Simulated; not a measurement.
# 1T-IrSSe bilayer, AA: dipole of the cell against applied field, fitted and tested on a withheld row

System: 1T-IrSSe bilayer, AA, 2 Se, 2 Ir and 2 S in the cell. Cell as run: a = 3.581, b = 3.581, c = 25.397 Å, angles 90.0, 90.0, 120.0°, 6 atoms. From the study “1T-IrSSe bilayer (AA) in a perpendicular field”.

Method: plane-wave DFT, PBE-D4, built-in PAW; response to a field along the normal, atoms held. The program's warnings: xc potential rough in thin density. There is no gap over 0.03 eV, with or without the field. The first relaxation ran with spin and lost its moment, and the later runs have none; other magnetic states were not tried. Spin-orbit coupling is left out, which matters for the bands of elements this heavy.

The table, with one value held back:

| applied field (V/Å) | dipole of the cell (e·Å) |
| --- | --- |
| -0.05 | -0.0304 |
| 0 | -0.0011 |
| 0.05 | 0.0282 |
| 0.1 | ? |
| 0.2 | 0.1161 |
| 0.3 | 0.1748 |

What dipole of the cell should the row at applied field = 0.1 V/Å hold? Fit a suitable law to the other rows.

**Law.** In a weak field the induced dipole is proportional to the field, so the points should lie on a straight line whose intercept is the permanent dipole. In symbols, p = c0 + c1 F, with dipole of the cell in e·Å.

**Fit.** Least squares on 5 rows: the means are 0.1 for F and 0.05752 for the value; the sums about the means are Sxx = 0.085 and Sxy = 0.04983. So c1 = Sxy/Sxx = 0.586235 and c0 = 0.05752 − c1 × 0.1 = -0.0011035.

| applied field (V/Å) | computed | fit | computed − fit |
| --- | --- | --- | --- |
| -0.05 | -0.0304 | -0.03042 | 0.00002 |
| 0 | -0.0011 | -0.00110 | 0.00000 |
| 0.05 | 0.0282 | 0.02821 | -0.00001 |
| 0.2 | 0.1161 | 0.11614 | -0.00004 |
| 0.3 | 0.1748 | 0.17477 | 0.00003 |

The slope, 0.586 e Å²/V, is the response of the cell; times 14.40 eV Å it is a polarisability volume α of 8.44 Å³. Over the cell's area of 11.1 Å², 4πα/A = 9.55 Å, which in a slab model is d (1 − 1/ε).

**Prediction.** At applied field = 0.1 V/Å the law predicts 0.05752 e·Å. The computed value is 0.0575 e·Å, within one unit of its last digit of the prediction. The row lies between fitted rows, so this is an interpolation. The miss is of the size of the rounding of the printed values.

Measured cost of this study's runs, whether or not they are used above (PBE-D4, IrSeS, 6 atoms, k-mesh 18×18×1, cutoff 420 eV), all on 4 threads of Intel Xeon Platinum 8488C (Sapphire Rapids), shared host:

| run | runs | wall time |
| --- | --- | --- |
| SCF, bands and DOS | 2 | 28 to 34 s each |
| SCF and bands | 4 | 16 to 17 s each |

[Hosts, paths, dates, database ids (printed as entryN), source tags and the programs' standing remarks are cut or masked in the printed files.]

[Maps of the electrostatic potential energy from the program leave out the sawtooth potential of an applied field or a dipole correction, so their vacuum need not be flat; planar profiles and work functions include it.]
